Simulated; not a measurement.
# YSb (model cell, started as CsCl type): from the cell to its phonons

Aim: the vibrations of YSb (model cell, started as CsCl type), their spectra, and whether the structure is stable.

Program: an electronic-structure code. Level of theory: DFT PBE, scalar-relativistic, plane waves, PAW. Results are calculated unless marked as measured.

Most raw output is cut from this account.

The structure was built from a prototype and need not be the compound's stable phase.

### Step 1. The structure

It takes space group Pm-3m (No. 221, cubic). The conventional cell has a = 3.783 Å, b = 3.783 Å, c = 3.783 Å, α = 90.00°, β = 90.00°, γ = 90.00°. Nearest to Y lie 8 Sb at 3.28 Å. Nearest to Sb lie 8 Y at 3.28 Å. Farther neighbours are not listed.

### Step 2. Relaxation

Harmonic phonons are second derivatives at a point where the forces vanish, and they are wanted at zero stress, so atoms and cell are relaxed first.

input.yaml reads:

```yaml
crystal:
  lattice:
    - [3.7828, 0.0, 0.0]
    - [0.0, 3.7828, 0.0]
    - [0.0, 0.0, 3.7828]
  atoms:
    - { symbol: "Y", position: [0.0, 0.0, 0.0] }
    - { symbol: Sb, position: [0.5, 0.5, 0.5] }
kpoints:
  mp_grid: { grid: [12, 12, 12] }
hamiltonian:
  xc: pbe
scf:
  occupations: { method: gaussian, width: 0.1 }
output:
  forces: true
  stress: true
  eigenvalues: true
  write_density: true
  write_potential: true
  elf: true
  volumetric_format: npy
relax:
  adjacent_minimum: "off"
  f_tol: 0.005
  max_steps: 80
  cell: { stress_tol: 0.05 }
```

Started as:

```sh
dft run input.yaml --threads 4 --pin off --max-ram 7168MiB --backend cpu --events-out ev --progress --plain --runs-dir out
```

The job ended after 5.3 s (4 threads of Arm Neoverse V1, shared host; peak memory 0.42 GiB).

Relaxation path:

| step | energy less that of the first step (eV) | largest force component (eV/Å) | pressure (GPa) | volume (Å³) |
| --- | --- | --- | --- | --- |
| 1 | 0.0000 | 0.0000 | 1.00 | 54.13 |
| 2 | -0.0017 | 0.0000 | -0.50 | 55.41 |
| 3 | -0.0025 | 0.0000 | -0.01 | 54.98 |
| 4* | -0.0026 | 0.0000 | -0.01 | 54.98 |

Relaxation steps marked * repeat the geometry before them on a plane-wave basis chosen anew for their cell, so energy and pressure can jump there.

The run keeps the 48 symmetry operations that it works with, so distortions that break them were not tested.

| conventional cell, symmetrised | before | after | change |
| --- | --- | --- | --- |
| a (Å) | 3.783 | 3.802 | +0.5 % |
| b (Å) | 3.783 | 3.802 | +0.5 % |
| c (Å) | 3.783 | 3.802 | +0.5 % |
| volume (Å³/atom) | 27.07 | 27.49 | +1.6 % |

Final coordinates:

```cif
data_structure
_symmetry_space_group_name_H-M 'P 1'
_symmetry_Int_Tables_number 1
_cell_length_a 3.8024
_cell_length_b 3.8024
_cell_length_c 3.8024
_cell_angle_alpha 90.000
_cell_angle_beta 90.000
_cell_angle_gamma 90.000
_cell_volume 54.98
loop_
_atom_site_label
_atom_site_type_symbol
_atom_site_fract_x
_atom_site_fract_y
_atom_site_fract_z
_atom_site_occupancy
Y1 Y 0.00000 0.00000 0.00000 1
Sb2 Sb 0.50000 0.50000 0.50000 1
```

This step gave:

```
pressure          : -0.01301 GPa
volume per atom   : 27.49 Å³
gap on the k-mesh : 0 eV
```

ELF in the ac plane at fractional y = 0.500, with atoms of Sb within 0.2 Å of it. It is the smooth field of the valence electrons, not physical close to the nuclei.

Ten even steps from '_' (0.00) to '@' (0.59), each cell a mean:
```
::::--==++++++++++++++==--::
----++##%%%%######%%##**==--
--++##@@@@%%######%%@@@@**==
==++%%@@%%**++++++##%%@@##++
==++%%%%**==::::--++##%%%%++
--++%%##++::______--++####++
--++%%**==..______::++####++
--++%%##++..______::++####++
==++%%%%**--....::==**%%%%++
==++%%@@##**++==++**%%@@%%++
--++%%@@@@%%##**##%%@@@@##==
--==**%%%%%%%%%%%%%%%%##++--
::--==++++++++++++++++++--::
::::----====------====----::
```
Columns run along a (3.8 Å), rows up along c (3.8 Å). Atoms in or near the plane, at fractional coordinates: Sb at (0.50, 0.50).

Valence density in the ac plane at fractional y = 0.500, with atoms of Sb within 0.2 Å of it. It is the smooth field of the valence electrons, not physical close to the nuclei.

Ten steps, logarithmic in the rise over the least value, from '_' (0 e/Å³) to '@' (21 e/Å³), each cell a mean:
```
____________________________
____________......__________
________......::......______
______....::------::....____
____....::==++**++--::..____
____..::--**%%%%##++--....__
____..::==##@@@@%%**--::..__
____..::--**%%@@%%++--....__
____....--++**##**==::..____
______..::----==--::....____
______......::::::....______
__________..........________
____________________________
____________________________
```
Columns run along a (3.8 Å), rows up along c (3.8 Å). Atoms in or near the plane, at fractional coordinates: Sb at (0.50, 0.50).

Electrostatic potential energy in the ac plane at fractional y = 0.500, with atoms of Sb within 0.2 Å of it. With pseudopotentials it is smooth inside the atoms' cores, unlike the true potential.

Ten even steps from '_' (-15 eV) to '@' (14 eV), each cell a mean:
```
@@@@@@@@@@@@@@@@@@@@@@@@@@@@
@@@@@@@@@@@@@@@@@@@@@@@@@@@@
@@@@@@@@%%##******##%%@@@@@@
@@@@@@%%**--::..::==##%%@@@@
@@@@@@##--________..==##@@@@
@@@@%%++..__________::**@@@@
@@@@%%==..__________..**@@@@
@@@@%%++..__________::**@@@@
@@@@%%**::__________--##@@@@
@@@@@@%%++::......--**%%@@@@
@@@@@@@@%%**++==++##%%@@@@@@
@@@@@@@@@@%%%%%%%%@@@@@@@@@@
@@@@@@@@@@@@@@@@@@@@@@@@@@@@
@@@@@@@@@@@@@@@@@@@@@@@@@@@@
```
Columns run along a (3.8 Å; values clipped at the 3rd and 97th percentile), rows up along c (3.8 Å). Atoms in or near the plane, at fractional coordinates: Sb at (0.50, 0.50).

In this step the volume went from 27.07 to 27.49 Å³/atom.

### Step 3. Tight relaxation

Phonons need a cell at rest on their own settings, so the relaxation is repeated with tight tolerances on forces and stress on the k mesh and occupations of the first response run.

input.yaml reads:

```yaml
crystal:
  lattice:
    - [3.8024169167, 0.0, 0.0]
    - [0.0, 3.8024169167, 0.0]
    - [0.0, 0.0, 3.8024169167]
  atoms:
    - { symbol: "Y", position: [0.0, 0.0, 0.0] }
    - { symbol: Sb, position: [0.5, 0.5, 0.5] }
kpoints:
  mp_grid: { grid: [12, 12, 12] }
hamiltonian:
  xc: pbe
scf:
  occupations: { method: methfessel_paxton, width: 0.2 }
output:
  forces: true
  stress: true
  eigenvalues: true
relax:
  adjacent_minimum: "off"
  f_tol: 0.001
  max_steps: 60
  cell: { stress_tol: 0.01 }
```

The job ended after 4.1 s (4 threads; peak memory 0.41 GiB; 15 s of CPU time).

Little changed from the start: no atom moved by 0.005 Å and no cell edge by 0.1 %.

This step gave:

| Property | Result |
| --- | --- |
| pressure | 0.009526 GPa |
| volume per atom | 27.48 Å³ |

The forces vanish by symmetry and the pressure is 0.010 GPa, within the tolerances set. The cell now holds 27.48 Å³/atom.

### Step 4. Modes at Γ

The zone centre comes first: it holds the modes that light can see, as far as symmetry allows. No field response is asked, since the mesh shows no gap.

input.yaml, the sections that differ from step 3:

```yaml
crystal:
  lattice:
    - [3.8018318259, 0.0, 0.0]
    - [0.0, 3.8018318259, 0.0]
    - [0.0, 0.0, 3.8018318259]
  atoms:
    - { symbol: "Y", position: [0.0, 0.0, 0.0] }
    - { symbol: Sb, position: [0.5, 0.5, 0.5] }
output:
  eigenvalues: true
phonons:
  method: dfpt
# kpoints, hamiltonian, scf: as in step 3
# relax: removed
```

The job ended after 14 s (4 threads; peak memory 0.82 GiB; 53 s of CPU time).

Numbers from this step:

- sum-rule residual before enforcement: 2.58e-5 eV/Å²
- point group: m-3m
- highest optical mode at the zone centre (no LO-TO term): 96.28 cm⁻¹
- lowest optical zone-centre mode: 96.28 cm⁻¹

Patterns of degenerate modes are one choice out of their space. The modes at Γ (shares of kinetic energy by element, %):

| mode | frequency (cm⁻¹) | symmetry | Y % | Sb % |
| --- | --- | --- | --- | --- |
| 1 | 0.0 | acoustic | 42 | 58 |
| 2 | 0.0 | acoustic | 42 | 58 |
| 3 | 0.0 | acoustic | 42 | 58 |
| 4 | 96.3 | T1u | 58 | 42 |
| 5 | 96.3 | T1u | 58 | 42 |
| 6 | 96.3 | T1u | 58 | 42 |

Displacements in mode 6 (96.3 cm⁻¹), the largest set to 1:
```
Y1   0.00  0.00  1.00
Sb2  0.00  0.00 -0.73
```

Before it was imposed, the acoustic sum rule was missed by 2.6e-5 eV/Å². Small misses are needed for a sound result but don't prove that mesh and cutoff are converged. The lowest optical mode is real, 96.3 cm⁻¹.

### Step 5. Response at finite wavevector

Stability and thermal properties need the whole zone. Linear response on a 4×4×4 q mesh gives force constants as far as a supercell of that size would.

input.yaml: that of step 4 with these lines changed.

```diff
@@ -18 +18,8 @@
   method: dfpt
+  qmesh: [4, 4, 4]
+  temperatures: { t_max: 1000, t_step: 50 }
+  qpath:
+    path:
+      - [[0.0, 0.0, 0.0], [0.0, 0.5, 0.0], [0.5, 0.5, 0.0], [0.0, 0.0, 0.0], [0.5, 0.5, 0.5], [0.0, 0.5, 0.0]]
+      - [[0.5, 0.5, 0.5], [0.5, 0.5, 0.0]]
+    npoints: 10
```

Run time: 7.2 min. Hardware: 4 threads; peak memory 2.3 GiB; 28 min of CPU time.

Numbers from this step:

| Quantity | Value |
| --- | --- |
| sum-rule residual before enforcement | 1.26e-5 eV/Å² |
| lowest frequency on the path | -80.13 cm⁻¹ |
| highest frequency on the path or at a solved wavevector | 141.7 cm⁻¹ |
| lowest mode on the q mesh (acoustic modes at Γ apart) | -80.13 cm⁻¹ |

Frequencies (cm⁻¹) solved at each irreducible wavevector; negative means imaginary. Frequencies by wavevector, by row:

| q in reciprocal lattice units | star | mode 1 | mode 2 | mode 3 | mode 4 | mode 5 | mode 6 |
| --- | --- | --- | --- | --- | --- | --- | --- |
| 0 0 0 | 1 | 0 | 0 | 0 | 96.3 | 96.3 | 96.3 |
| 0 0 0.25 | 6 | -50.1 | -50.1 | 79.8 | 80.2 | 80.2 | 113.5 |
| 0 0 -0.5 | 3 | -72.9 | -72.9 | 59.2 | 59.2 | 113.2 | 120.2 |
| 0 0.25 0.25 | 12 | -51 | 56.6 | 76.3 | 79.1 | 92.3 | 127.8 |
| 0 0.25 -0.5 | 12 | -43.9 | 53.7 | 69.7 | 71.1 | 118.3 | 135.9 |
| 0 -0.5 -0.5 | 3 | -80.1 | -45.4 | 59 | 59 | 141.3 | 141.3 |
| 0.25 0.25 0.25 | 8 | 53 | 53 | 76.4 | 100.4 | 112.3 | 112.3 |
| 0.25 0.25 -0.5 | 12 | 59.9 | 67.8 | 73.5 | 85 | 119.3 | 135.7 |
| 0.25 -0.5 -0.5 | 6 | 73.1 | 77.7 | 77.7 | 85.3 | 132.7 | 132.7 |
| -0.5 -0.5 -0.5 | 1 | 93.5 | 93.5 | 93.5 | 114.4 | 114.4 | 114.4 |

Interpolated from a 4×4×4 q mesh. The phonon branches at the labelled points (cm⁻¹):

| point | branch 1 | branch 2 | branch 3 | branch 4 | branch 5 | branch 6 |
| --- | --- | --- | --- | --- | --- | --- |
| Γ | 0 | 0 | 0 | 96 | 96 | 96 |
| halfway | -50 | -50 | 80 | 80 | 80 | 114 |
| X | -73 | -73 | 59 | 59 | 113 | 120 |
| halfway | -44 | 54 | 70 | 71 | 118 | 136 |
| M | -80 | -45 | 59 | 59 | 141 | 141 |
| halfway | -51 | 57 | 76 | 79 | 92 | 128 |
| Γ | 0 | 0 | 0 | 96 | 96 | 96 |
| halfway | 53 | 53 | 76 | 100 | 112 | 112 |
| R | 94 | 94 | 94 | 114 | 114 | 114 |
| halfway | 60 | 68 | 74 | 85 | 119 | 136 |
| X | -73 | -73 | 59 | 59 | 113 | 120 |
| jump to R | 94 | 94 | 94 | 114 | 114 | 114 |
| halfway | 73 | 78 | 78 | 85 | 133 | 133 |
| M | -80 | -45 | 59 | 59 | 141 | 141 |

The phonon density of states has structure finer than the step of the table below, so its rows give means over 10 cm⁻¹, whole bins alone (the curve runs from -81 to 143 cm⁻¹). Peaks (cm⁻¹: height): -47.0: 0.0273, 73.0: 0.113, 83.0: 0.0760, 129.0: 0.0628.

Tetrahedra on a 16×16×16 mesh, mean over bins of 2 cm-1. Interpolated from a 4×4×4 q mesh. The phonon density of states by wavenumber; means over each step:

wavenumber (cm⁻¹), phonon density of states (1/cm⁻¹/cell) and a bar:
```
      -70      0.003 
      -60      0.009 ##
      -50      0.021 ######
      -40      0.019 #####
      -30      0.013 ###
      -20      0.009 ##
      -10      0.007 ##
        0      0.007 #
       10      0.007 #
       20      0.008 ##
       30      0.009 ##
       40      0.014 ####
       50      0.024 #######
       60      0.043 #############
       70      0.093 ##############################
       80      0.067 #####################
       90      0.051 ################
      100      0.029 #########
      110      0.033 ##########
      120      0.048 ###############
      130      0.061 ###################
```

The partial phonon density of states has structure finer than the step of the table below, so its rows give means over 5 cm⁻¹, whole bins alone (the curve runs from -86.4 to 156 cm⁻¹). Peaks (cm⁻¹: height): Sb -14.8: 0.00776, 73.6: 0.0644, 113.3: 0.0260; Y -43.8: 0.0216, 46.2: 0.0167, 73.6: 0.0358, 131.6: 0.0467.

Phonopy on the run's constants, 15x15x15 mesh, Gaussian sigma 2.0 cm-1. Interpolated from a 4×4×4 q mesh. Partial phonon density of states against wavenumber; means over each step; values in 1/cm⁻¹/cell:

| wavenumber (cm⁻¹) | Sb | Y |
| --- | --- | --- |
| -80 | 2.2e-4 | 8.0e-6 |
| -75 | 4.8e-4 | 5.3e-4 |
| -70 | 8.2e-4 | 0.00254 |
| -65 | 0.00147 | 0.00528 |
| -60 | 0.00155 | 0.00827 |
| -55 | 0.00376 | 0.0126 |
| -50 | 0.00511 | 0.0149 |
| -45 | 0.00588 | 0.0194 |
| -40 | 0.00400 | 0.0121 |
| -35 | 0.00364 | 0.0112 |
| -30 | 0.00285 | 0.0109 |
| -25 | 0.00282 | 0.0103 |
| -20 | 0.00377 | 0.00745 |
| -15 | 0.00645 | 0.00717 |
| -10 | 0.00180 | 0.00336 |
| -5 | 8.1e-5 | 0.00150 |
| 0 | 1.9e-4 | 1.5e-4 |
| 5 | 7.6e-4 | 6.1e-4 |
| 10 | 0.00120 | 0.00250 |
| 15 | 0.00236 | 0.00354 |
| 20 | 0.00465 | 0.00577 |
| 25 | 0.00229 | 0.00587 |
| 30 | 0.00172 | 0.00315 |
| 35 | 0.00192 | 0.00455 |
| 40 | 0.00483 | 0.00862 |
| 45 | 0.0121 | 0.0143 |
| 50 | 0.0138 | 0.0118 |
| 55 | 0.0163 | 0.0110 |
| 60 | 0.0319 | 0.0165 |
| 65 | 0.0511 | 0.0218 |
| 70 | 0.0584 | 0.0257 |
| 75 | 0.0586 | 0.0311 |
| 80 | 0.0458 | 0.0189 |
| 85 | 0.0453 | 0.0182 |
| 90 | 0.0359 | 0.0151 |
| 95 | 0.0268 | 0.0119 |
| 100 | 0.0177 | 0.0127 |
| 105 | 0.0135 | 0.0124 |
| 110 | 0.0193 | 0.0139 |
| 115 | 0.0223 | 0.0174 |
| 120 | 0.0183 | 0.0295 |
| 125 | 0.0163 | 0.0400 |
| 130 | 0.0139 | 0.0454 |
| 135 | 0.0112 | 0.0436 |
| 140 | 0.00625 | 0.0239 |
| 145 | 7.4e-4 | 0.00274 |
| 150 | 2.4e-6 | 1.2e-5 |

Second derivatives of the energy by pair, one row for each kind of neighbour of each atom listed. Each entry sums the pair over the periodic images of the supercell that the q mesh stands for, and in a polar crystal it holds the long-range dipole part too. Force constants by pair, by row:

| atom | neighbour | distance (Å) | third of the trace (eV/Å²) | along the pair's line (eV/Å²) |
| --- | --- | --- | --- | --- |
| Y1 | itself | 0 | 2.516 | – |
| Y1 | Sb | 3.292 | -0.2939 | -0.9025 |
| Y1 | Y | 3.802 | -0.3671 | -1.383 |
| Y1 | Y | 5.377 | 0.0397 | 0.0192 |
| Y1 | Sb | 6.305 | 0.029 | 0.0252 |
| Y1 | Y | 6.585 | 0.0998 | 0.3114 |
| Sb2 | itself | 0 | 3.055 | – |
| Sb2 | Y | 3.292 | -0.2939 | -0.9025 |
| Sb2 | Sb | 3.802 | -0.0736 | -0.7624 |
| Sb2 | Sb | 5.377 | 0.0198 | 0.0598 |
| Sb2 | Y | 6.305 | 0.029 | 0.0252 |
| Sb2 | Sb | 6.585 | -0.1214 | -0.1843 |

Symmetry leaves 10 wavevectors to solve. The lowest mode among them, the acoustic zeros apart, lies at q = (0, -0.5, -0.5) and is imaginary, 80.1i cm⁻¹, so the energy falls along it.

### Step 6. Another isotope

An isotope changes the mass and not the force constants, so no new electronic calculation is needed; the shifts show which modes move this element.

The same force constants with the mass of Sb changed from 121.760 to 122.904 u (phonopy, no LO-TO term). Both lists are sorted by frequency; levels can cross, so a row need not hold one and the same mode. Modes under 3 cm⁻¹ are left out. Isotope shifts, by row:

| q | rank | natural mass (cm⁻¹) | changed mass (cm⁻¹) |
| --- | --- | --- | --- |
| 0 0 0 | 4 | 96.28 | 96.09 |
| 0 0 0 | 5 | 96.28 | 96.09 |
| 0 0 0 | 6 | 96.28 | 96.09 |
| 0 0 0.25 | 1 | -50.06 | -50 |
| 0 0 0.25 | 2 | -50.06 | -50 |
| 0 0 0.25 | 3 | 79.77 | 79.58 |
| 0 0 0.25 | 4 | 80.21 | 79.93 |
| 0 0 0.25 | 5 | 80.21 | 79.93 |
| 0 0 0.25 | 6 | 113.5 | 113.2 |
| 0 0 -0.5 | 1 | -72.88 | -72.88 |
| 0 0 -0.5 | 2 | -72.88 | -72.88 |
| 0 0 -0.5 | 3 | 59.19 | 58.91 |
| 0 0 -0.5 | 4 | 59.19 | 58.91 |
| 0 0 -0.5 | 5 | 113.2 | 112.7 |
| 0 0 -0.5 | 6 | 120.2 | 120.2 |
| 0 0.25 0.25 | 1 | -51.04 | -50.97 |
| 0 0.25 0.25 | 2 | 56.64 | 56.48 |
| 0 0.25 0.25 | 3 | 76.34 | 76.33 |
| 0 0.25 0.25 | 4 | 79.07 | 78.81 |
| 0 0.25 0.25 | 5 | 92.32 | 91.9 |
| 0 0.25 0.25 | 6 | 127.8 | 127.6 |

A mode of this element alone would shift by -0.47 %. The highest zone-centre frequency without the field goes from 96.3 to 96.1 cm⁻¹ (-0.2 %). The product of the frequency ratios over all optical modes at Γ is 0.994; the product rule, (m/m′)^(3k/2) (M′/M)^(3/2) with k = 1 such atoms and M the mass of the cell, gives 0.994.

### Step 7. Summary of results

```json
{"space group after relaxation (within 0.01 Å)": "Pm-3m", "volume per atom": "27.5 Å³", "electronic character": "no gap on this mesh", "highest optical mode at the zone centre (no LO-TO term)": "96.3 cm⁻¹", "lowest optical zone-centre mode": "96.3 cm⁻¹", "lowest mode on the q mesh (acoustic modes at Γ apart)": "-80.1 cm⁻¹", "highest frequency on the path or at a solved wavevector": "142 cm⁻¹", "imaginary modes on the 4×4×4 q mesh": "yes"}
```

Modes are clearly imaginary (beyond 10i cm⁻¹) at 5 of the 10 irreducible wavevectors, most at q = (0, -0.5, -0.5) (80.1i cm⁻¹), so this structure is not a minimum of the energy. The optical modes at Γ form one degenerate level at 96 cm⁻¹. With no gap, or one that is small against the smearing, the frequencies hang on the k mesh and the smearing, most of all near Kohn anomalies. Spin-orbit coupling is left out, which can matter for the heavy elements here. A phonon run warned that its eigensolver left some bands unconverged in a pass. The starting cell was built on a prototype and not taken from a measurement, so the phase need not exist. These are harmonic frequencies at zero temperature: anharmonic shifts, linewidths and thermal expansion are left out.

[Logs are printed without paths, hosts, clocks, repeated set-up lines and the standing remarks that a program may print on its own settings, such as how far it seeks lower states.]

[Hosts, paths, dates, database ids (printed as entryN), source tags and the programs' standing remarks are cut or masked in the printed files.]
